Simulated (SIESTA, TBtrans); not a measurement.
## 3 layers of VN(001) between V(100) leads (relaxed at zero bias, lead layers held): electron transport

Which level of theory is enough for the transmission of 3 layers of VN(001) between V(100) leads (relaxed at zero bias, lead layers held)? The current runs along the third cell vector; the first and last atoms are layers of the leads.

Main program and level: SIESTA 5.4.2 and TBtrans 5.4.2; PBE, numerical atomic orbitals (DZP), PseudoDojo norm-conserving files converted to PSML; other levels are named step by step, in the first sound run; inputs show where later runs differ.

### 1. Starting point

The cell holds 23 atoms: 20 V and 3 N. Cell: a = 2.990 Å, b = 2.990 Å, c = 32.180 Å, α = 90.0°, β = 90.0°, γ = 90.0°. Regions: left electrode layer, 6 atoms (6 V); scattering region, 11 atoms (8 V and 3 N); right electrode layer, 6 atoms (6 V). The structure's axis is c.

### 2. Relaxing the channel

The cell was put together by a script, and a conductance hangs on how the channel binds, so the channel relaxes first, in a cell of fixed length. The input lists the atoms that are held; the electrode layers are among them, since they must match the electrode run.

RELAX.fdf

```
SystemLabel RELAX
NumberOfAtoms 23
NumberOfSpecies 2
%block ChemicalSpeciesLabel
  1 23 V
  2 7 N
%endblock ChemicalSpeciesLabel
LatticeConstant 1.0 Ang
%block LatticeVectors
  2.990000 0.000000 0.000000
  0.000000 2.990000 0.000000
  0.000000 0.000000 32.180000
%endblock LatticeVectors
AtomicCoordinatesFormat Ang
%block AtomicCoordinatesAndAtomicSpecies
  0.000000 0.000000 0.747500 1
  1.495000 1.495000 2.242500 1
  0.000000 0.000000 3.737500 1
  1.495000 1.495000 5.232500 1
  0.000000 0.000000 6.727500 1
  1.495000 1.495000 8.222500 1
  0.000000 0.000000 9.717500 1
  1.495000 1.495000 11.212500 1
  1.495000 1.495000 13.312500 2
  0.000000 0.000000 13.312500 1
  0.000000 0.000000 15.342500 2
  1.495000 1.495000 15.342500 1
  1.495000 1.495000 17.372500 2
  0.000000 0.000000 17.372500 1
  1.495000 1.495000 19.472500 1
  0.000000 0.000000 20.967500 1
  1.495000 1.495000 22.462500 1
  0.000000 0.000000 23.957500 1
  1.495000 1.495000 25.452500 1
  0.000000 0.000000 26.947500 1
  1.495000 1.495000 28.442500 1
  0.000000 0.000000 29.937500 1
  1.495000 1.495000 31.432500 1
%endblock AtomicCoordinatesAndAtomicSpecies
XC.Functional GGA
XC.Authors PBE
PAO.BasisSize DZP
PAO.EnergyShift 0.01 Ry
PAO.SplitNorm 0.15
Mesh.Cutoff 200 Ry
ElectronicTemperature 1200 K
Spin non-polarized
MaxSCFIterations 100
SCF.MustConverge false
SCF.DM.Tolerance 0.001
SCF.H.Tolerance 0.01 eV
SCF.Mixer.Method Pulay
SCF.Mixer.Weight 0.1
SCF.Mixer.History 8
WriteMullikenPop 1
%block kgrid.MonkhorstPack
  4 0 0 0.0
  0 4 0 0.0
  0 0 1 0.0
%endblock kgrid.MonkhorstPack
Diag.ParallelOverK true
MD.TypeOfRun Broyden
MD.Steps 14
MD.MaxForceTol 0.1 eV/Ang
MD.MaxDispl 0.15 Ang
Geometry.Must.Converge false
WriteForces true
WriteMDXmol true
%block Geometry.Constraints
  atom [1 -- 6]
  atom [18 -- 23]
%endblock Geometry.Constraints
```

Launch:

```sh
$ OMP_NUM_THREADS=1 mpirun -n 4 siesta RELAX.fdf > relax.out
```

Output:

```text
[set-up: chosen lines alone; mixer, timer, moment and ruler lines and repeats of a warning are left out throughout]
                           *  WELCOME TO SIESTA  *
reinit: Reading from file RELAX.fdf
reinit: System Label: RELAX
Semicore shell(s) with  8 electrons included in the valence for V
%block PAO.Basis                 # Define Basis set
# WARNING: This information might be incomplete!
V                     5                    # Species label, number of l-shells
 n=3   0   1                         # n, l, Nzeta
   2.705
   1.000
 n=4   0   2                         # n, l, Nzeta
   7.341      5.463
   1.000      1.000
 n=3   1   1                         # n, l, Nzeta
   3.021
   1.000
 n=4   1   1                         # n, l, Nzeta
   7.341
   1.000
 n=3   2   2                         # n, l, Nzeta
   4.839      3.154
   1.000      1.000
N                     2                    # Species label, number of l-shells
 n=2   0   2                         # n, l, Nzeta
   3.944      2.617
   1.000      1.000
 n=2   1   2 P   1                   # n, l, Nzeta, Polarization, NzetaPol
   4.781      3.167
   1.000      1.000
%endblock PAO.Basis
siesta: System type = bulk
initatomlists: Number of atoms, orbitals, and projectors:     23   419   384
redata: Spin configuration                          = none
redata: Mesh Cutoff                                 =   200.0000 Ry
redata: Max. number of SCF Iter                     =      100
Total number of electrons:   275.000000
siesta: k-grid: Number of k-points = 11
  [ 1 -- 6 ]
  [ 18 -- 23 ]
                        Begin Broyden opt. move =      0
Attempting to read DM from file... Failed...
InitMesh: MESH = 30 x 30 x 288 = 259200
InitMesh: Mesh cutoff (required, used) =   200.000   221.368 Ry
[...]
iscf     Eharris(eV)        E_KS(eV)     FreeEng(eV)     dDmax    Ef(eV) dHmax(eV)
   scf:    1   -37509.553028   -39901.727567   -39902.199947  1.707081 -4.806634309.137685
   scf:    2   397148.793622    97264.311694    97263.975449 15.739797-12.328834**********
   scf:    3   -80556.866897   -35017.026045   -35018.444359 15.682721 -5.044499721.936181
   scf:    4   -37932.756817   -40685.525128   -40686.338747  2.160533 -5.201886146.142771
   scf:    5   -40993.269068   -40948.959111   -40949.653080  0.260278 -5.237147 65.217442
   scf:    6   -40174.885173   -40672.415093   -40673.130997  0.279835 -5.314817159.802134
   scf:    7   -37881.848698   -39542.012051   -39542.637791  0.319936 -5.434770321.248505
   scf:    8    36350.237017   -18965.388982   -18966.306622  1.834390 -5.608897**********
   scf:    9   -30615.879122   -25049.510303   -25050.714484  0.341936 -5.961498**********
   scf:   10   -43529.753040   -40852.703277   -40853.714278  1.236077 -5.713155106.327470
   scf:   11   -40103.063596   -40811.854176   -40812.719795  0.331241 -5.973467120.948164
   scf:   12   -41061.569155   -40977.954545   -40978.862856  0.151985 -6.062505 47.738236
[... 337 or more further cycles, with the geometry moves between them ...]
   scf:   14   -41006.878687   -41006.878645   -41007.878287  0.001312 -6.289000  0.054203
   scf:   15   -41006.873800   -41006.877131   -41007.876875  0.000919 -6.289008  0.286669
   scf:   16   -41006.878537   -41006.878654   -41007.878324  0.000685 -6.289003  0.045417
   scf:   17   -41006.878599   -41006.878650   -41007.878351  0.000265 -6.289010  0.024734
   scf:   18   -41006.878559   -41006.878619   -41007.878351  0.000168 -6.289013  0.031516
   scf:   19   -41006.878707   -41006.878673   -41007.878366  0.000150 -6.289016  0.015649
   scf:   20   -41006.878402   -41006.878569   -41007.878324  0.000205 -6.289014  0.043316
   scf:   21   -41006.877627   -41006.878267   -41007.878156  0.000457 -6.289004  0.125976
   scf:   22   -41006.878810   -41006.878660   -41007.878373  0.000400 -6.289032  0.011462
   scf:   23   -41006.878634   -41006.878648   -41007.878374  0.000069 -6.289045  0.012094
   scf:   24   -41006.878603   -41006.878630   -41007.878371  0.000078 -6.289067  0.021484
   scf:   25   -41006.878641   -41006.878641   -41007.878376  0.000085 -6.289067  0.008121
SCF Convergence by DM+H criterion
max |DM_out - DM_in|         :     0.0000849484
max |H_out - H_in|      (eV) :     0.0081209930
SCF cycle converged after 25 iterations
[...]
siesta: E_KS(eV) =           -41006.8786
[...]
Max    0.037324    constrained
[...]
outcoor: Relaxed atomic coordinates (Ang):
[...]
siesta: Final energy (eV):
siesta:  Band Struct. =   -9138.497873
siesta:       Kinetic =   17162.327247
siesta:       Hartree =    8115.598639
siesta:         Edftu =       0.000000
siesta:       Eso     =       0.000000
siesta:    Ext. field =       0.000000
siesta:         Exch. =   -6070.906323
siesta:         Corr. =    -405.023656
siesta:     Bulk bias =       0.000000
siesta:   Exch.-corr. =   -6475.929979
siesta:  Ion-electron =  -35972.224494
siesta:       Ion-ion =  -23836.650052
siesta:       Ekinion =       0.000000
siesta: D3 dispersion =       0.000000
siesta:         Total =  -41006.878641
siesta:         Fermi =      -6.289067
siesta: Atomic forces (eV/Ang):
siesta:      1    0.000000   -0.000000   -0.021747
siesta:      2    0.000000    0.000000    0.005215
siesta:      3   -0.000000   -0.000000   -0.048403
siesta:      4    0.000000    0.000000    0.069085
siesta:      5    0.000000    0.000000    0.115438
siesta:      6   -0.000000   -0.000000    0.591162
siesta:      7    0.000000    0.000000   -0.015753
siesta:      8   -0.000000    0.000000   -0.021538
siesta:      9    0.000000   -0.000001   -0.027365
siesta:     10   -0.000000    0.000000    0.010988
siesta:     11   -0.000000    0.000000    0.001132
siesta:     12   -0.000000   -0.000000   -0.021560
siesta:     13    0.000001    0.000001   -0.037324
siesta:     14   -0.000001   -0.000000    0.004003
siesta:     15    0.000000    0.000000    0.026145
siesta:     16   -0.000000   -0.000000   -0.028487
siesta:     17   -0.000001   -0.000000   -0.008212
siesta:     18    0.000000   -0.000000   -0.452524
siesta:     19    0.000000   -0.000000   -0.160044
siesta:     20   -0.000000   -0.000000    0.013761
siesta:     21    0.000000    0.000000   -0.014651
siesta:     22   -0.000000   -0.000000    0.027381
siesta:     23    0.000000   -0.000000    0.007801
siesta: ----------------------------------------
siesta:    Tot   -0.000001    0.000001    0.014503
[...]
WARNING: BASIS_ENTHALPY and BASIS_HARRIS_ENTHALPY files are deprecated. They will be removed in future releases.
[...]
Mulliken Atomic Populations:
Atom #   charge [q] valence [e]  Species
     1    -0.000037   13.000037  V
     2    -0.000535   13.000535  V
     3     0.001241   12.998759  V
     4    -0.000566   13.000566  V
     5    -0.007545   13.007545  V
     6     0.008896   12.991104  V
     7    -0.007136   13.007136  V
     8     0.177052   12.822948  V
     9    -0.858712    5.858712  N
    10     0.678703   12.321297  V
    11    -0.812339    5.812339  N
    12     0.827743   12.172257  V
    13    -0.857915    5.857915  N
    14     0.683037   12.316963  V
    15     0.175476   12.824524  V
    16    -0.013170   13.013170  V
    17     0.008056   12.991944  V
    18    -0.001349   13.001349  V
    19    -0.001719   13.001719  V
    20    -0.000702   13.000702  V
    21    -0.000030   13.000030  V
    22    -0.000204   13.000204  V
    23     0.001754   12.998246  V
--------------------
 Total    -0.000000
[...]
Job completed
Job completed
```

Run time: 12 min. Hardware: 4 MPI ranks of Arm Neoverse V1, shared host; peak memory 1.1 GiB.

Relaxation path:

| step | energy less that of the first step (eV) |
| --- | --- |
| 1 | 0.0000 |
| 2 | -0.1211 |
| 3 | -0.2335 |
| 4 | -0.2241 |
| 5 | -0.2654 |
| 6 | -0.2760 |
| 7 | -0.2831 |
| 8 | -0.2781 |
| 9 | -0.2822 |
| 10 | -0.2841 |
| 11 | -0.2844 |

The atoms that moved most (Å):

| atom | dx | dy | dz | length |
| --- | --- | --- | --- | --- |
| V16 | 0.000 | 0.000 | -0.133 | 0.133 |
| V15 | 0.000 | 0.000 | -0.129 | 0.129 |
| V8 | 0.000 | 0.000 | 0.104 | 0.104 |
| V7 | 0.000 | 0.000 | 0.093 | 0.093 |
| V17 | 0.000 | 0.000 | -0.085 | 0.085 |
| V14 | 0.000 | 0.000 | 0.061 | 0.061 |
| N9 | 0.000 | 0.000 | -0.046 | 0.046 |
| V10 | 0.000 | 0.000 | -0.039 | 0.039 |

Final coordinates:

```xyz
23
Lattice="2.9900 0.0000 0.0000 0.0000 2.9900 0.0000 0.0000 0.0000 32.1800" Properties=species:S:1:pos:R:3 pbc="T T T"
V     0.0000    0.0000    0.7475
V     1.4950    1.4950    2.2425
V     0.0000    0.0000    3.7375
V     1.4950    1.4950    5.2325
V     0.0000    0.0000    6.7275
V     1.4950    1.4950    8.2225
V     0.0000    0.0000    9.8105
V     1.4950    1.4950   11.3161
N     1.4950    1.4950   13.2668
V     0.0000    0.0000   13.2738
N     0.0000    0.0000   15.3391
V     1.4950    1.4950   15.3216
N     1.4950    1.4950   17.3909
V     0.0000    0.0000   17.4338
V     1.4950    1.4950   19.3435
V     0.0000    0.0000   20.8346
V     1.4950    1.4950   22.3776
V     0.0000    0.0000   23.9575
V     1.4950    1.4950   25.4525
V     0.0000    0.0000   26.9475
V     1.4950    1.4950   28.4425
V     0.0000    0.0000   29.9375
V     1.4950    1.4950   31.4325
```

This step gave:

* free energy: -41007.8784 eV
* Fermi energy: -6.289 eV
* orbitals: 419
* largest force component on a free atom: 0.03732 eV/Å
* geometry steps: 12

The path lists 11 of the run's 12 geometries; the energy of the last one is missing from the table. From the first geometry to the last the energy changes by -0.285 eV.

### 3. One principal layer of the lead

This step: PBE, numerical atomic orbitals (DZP), PseudoDojo norm-conserving files converted to PSML; periodic bulk run (SIESTA 5.4.2).

System of this step: principal layer of the lead. The cell holds 6 atoms: 6 V. Cell: a = 2.990 Å, b = 2.990 Å, c = 8.970 Å, α = 90.0°, β = 90.0°, γ = 90.0°. The structure's axis is c.

First the electrode alone: a periodic run of one principal layer, saved for the self-energies. Its Fermi level is the reference for all that follows.

ELEC.fdf

```
SystemLabel ELEC
NumberOfAtoms 6
NumberOfSpecies 2
%block ChemicalSpeciesLabel
  1 23 V
  2 7 N
%endblock ChemicalSpeciesLabel
LatticeConstant 1.0 Ang
%block LatticeVectors
  2.990000 0.000000 0.000000
  0.000000 2.990000 0.000000
  0.000000 0.000000 8.970000
%endblock LatticeVectors
AtomicCoordinatesFormat Ang
%block AtomicCoordinatesAndAtomicSpecies
  0.000000 0.000000 0.747500 1
  1.495000 1.495000 2.242500 1
  0.000000 0.000000 3.737500 1
  1.495000 1.495000 5.232500 1
  0.000000 0.000000 6.727500 1
  1.495000 1.495000 8.222500 1
%endblock AtomicCoordinatesAndAtomicSpecies
XC.Functional GGA
XC.Authors PBE
PAO.BasisSize DZP
PAO.EnergyShift 0.01 Ry
PAO.SplitNorm 0.15
Mesh.Cutoff 300 Ry
ElectronicTemperature 300 K
Spin non-polarized
MaxSCFIterations 200
SCF.MustConverge true
SCF.DM.Tolerance 0.0001
SCF.H.Tolerance 0.001 eV
SCF.Mixer.Method Pulay
SCF.Mixer.Weight 0.05
SCF.Mixer.History 10
WriteMullikenPop 1
%block kgrid.MonkhorstPack
  10 0 0 0.0
  0 10 0 0.0
  0 0 12 0.0
%endblock kgrid.MonkhorstPack
Diag.ParallelOverK true
TS.HS.Save true
TS.DE.Save true
```

Launch:

```sh
$ OMP_NUM_THREADS=1 mpirun -n 4 siesta ELEC.fdf > periodic.lead.out
```

Output:

```text
[set-up: chosen lines alone; mixer, timer, moment and ruler lines and repeats of a warning are left out throughout]
                           *  WELCOME TO SIESTA  *
reinit: Reading from file ELEC.fdf
reinit: System Label: ELEC
Semicore shell(s) with  8 electrons included in the valence for V
%block PAO.Basis                 # Define Basis set
# WARNING: This information might be incomplete!
V                     5                    # Species label, number of l-shells
 n=3   0   1                         # n, l, Nzeta
   2.705
   1.000
 n=4   0   2                         # n, l, Nzeta
   7.341      5.463
   1.000      1.000
 n=3   1   1                         # n, l, Nzeta
   3.021
   1.000
 n=4   1   1                         # n, l, Nzeta
   7.341
   1.000
 n=3   2   2                         # n, l, Nzeta
   4.839      3.154
   1.000      1.000
N                     2                    # Species label, number of l-shells
 n=2   0   2                         # n, l, Nzeta
   3.944      2.617
   1.000      1.000
 n=2   1   2 P   1                   # n, l, Nzeta, Polarization, NzetaPol
   4.781      3.167
   1.000      1.000
%endblock PAO.Basis
siesta: System type = bulk
initatomlists: Number of atoms, orbitals, and projectors:      6   114   108
redata: Spin configuration                          = none
redata: Mesh Cutoff                                 =   300.0000 Ry
redata: Max. number of SCF Iter                     =      200
Total number of electrons:    78.000000
siesta: k-grid: Number of k-points = 660
Attempting to read DM from file... Failed...
InitMesh: MESH = 32 x 32 x 96 = 98304
InitMesh: Mesh cutoff (required, used) =   300.000   316.563 Ry
[...]
iscf     Eharris(eV)        E_KS(eV)     FreeEng(eV)     dDmax    Ef(eV) dHmax(eV)
   scf:    1   -11959.954222   -12036.269662   -12036.288496  1.303926 -5.269869  7.594590
   scf:    2   -12040.574528   -12038.461755   -12038.480502  0.026254 -5.426381  6.708131
   scf:    3   -12049.135493   -12046.202257   -12046.229291  0.187961 -6.685976  0.128820
   scf:    4   -12046.207005   -12046.207842   -12046.234335  0.006885 -6.641544  0.111483
   scf:    5   -12046.210424   -12046.209485   -12046.236016  0.011800 -6.669120  0.005116
   scf:    6   -12046.209677   -12046.209600   -12046.236062  0.001304 -6.667695  0.010356
   scf:    7   -12046.209608   -12046.209605   -12046.236071  0.000465 -6.670993  0.002516
   scf:    8   -12046.209602   -12046.209604   -12046.236072  0.000035 -6.671346  0.001401
mix: Pulay -- inversion failed, > SVD [rank/size] 4 / 7
   scf:    9   -12046.209603   -12046.209603   -12046.236072  0.000049 -6.671065  0.001923
   scf:   10   -12046.209603   -12046.209603   -12046.236072  0.000007 -6.671035  0.001965
   scf:   11   -12046.209603   -12046.209603   -12046.236072  0.000003 -6.671062  0.001868
   scf:   12   -12046.209600   -12046.209601   -12046.236072  0.000052 -6.671508  0.000572
SCF Convergence by DM+H criterion
max |DM_out - DM_in|         :     0.0000518084
max |H_out - H_in|      (eV) :     0.0005715365
SCF cycle converged after 12 iterations
[...]
siesta: E_KS(eV) =           -12046.2096
[...]
Max    0.000007    constrained
[...]
siesta: Final energy (eV):
siesta:  Band Struct. =   -2677.861372
siesta:       Kinetic =    4985.190293
siesta:       Hartree =    2337.886066
siesta:         Edftu =       0.000000
siesta:       Eso     =       0.000000
siesta:    Ext. field =       0.000000
siesta:         Exch. =   -1753.594411
siesta:         Corr. =    -116.062084
siesta:     Bulk bias =       0.000000
siesta:   Exch.-corr. =   -1869.656495
siesta:  Ion-electron =  -10451.709606
siesta:       Ion-ion =   -7047.919859
siesta:       Ekinion =       0.000000
siesta: D3 dispersion =       0.000000
siesta:         Total =  -12046.209601
siesta:         Fermi =      -6.671508
[...]
WARNING: BASIS_ENTHALPY and BASIS_HARRIS_ENTHALPY files are deprecated. They will be removed in future releases.
[...]
Mulliken Atomic Populations:
Atom #   charge [q] valence [e]  Species
     1    -0.000000   13.000000  V
     2    -0.000001   13.000001  V
     3    -0.000000   13.000000  V
     4     0.000000   13.000000  V
     5     0.000001   12.999999  V
     6     0.000000   13.000000  V
--------------------
 Total     0.000000
[...]
Job completed
Job completed
```

The job ended after 33 s (4 MPI ranks; peak memory 0.75 GiB).

Numbers from this step:

```
free energy                                    : -12046.2361 eV
Fermi energy                                   : -6.672 eV
orbitals                                       : 114
largest coupling past the next principal layer : 0 eV
```

SIESTA lists orbital radii in bohr. The longest on the lead's atoms, 7.34 bohr, is 3.88 Å, so two such orbitals overlap up to 7.77 Å; the nearest atoms of layers two apart are 10.68 Å apart. The projectors of the pseudopotentials let the Hamiltonian reach a little farther than the overlap.

A principal layer may touch only the next one. The stored Hamiltonian has no element past the next layer.

[end of part 1 of 3]

[Logs are printed without paths, hosts, clocks, repeated set-up lines and the standing remarks that a program may print on its own settings, such as how far it seeks lower states.]

[Hosts, paths, dates, database ids (printed as entryN), source tags and the programs' standing remarks are cut or masked in the printed files.]

[The hand estimate by Mott's formula is printed only where it lies within 25 % of the full integral.]
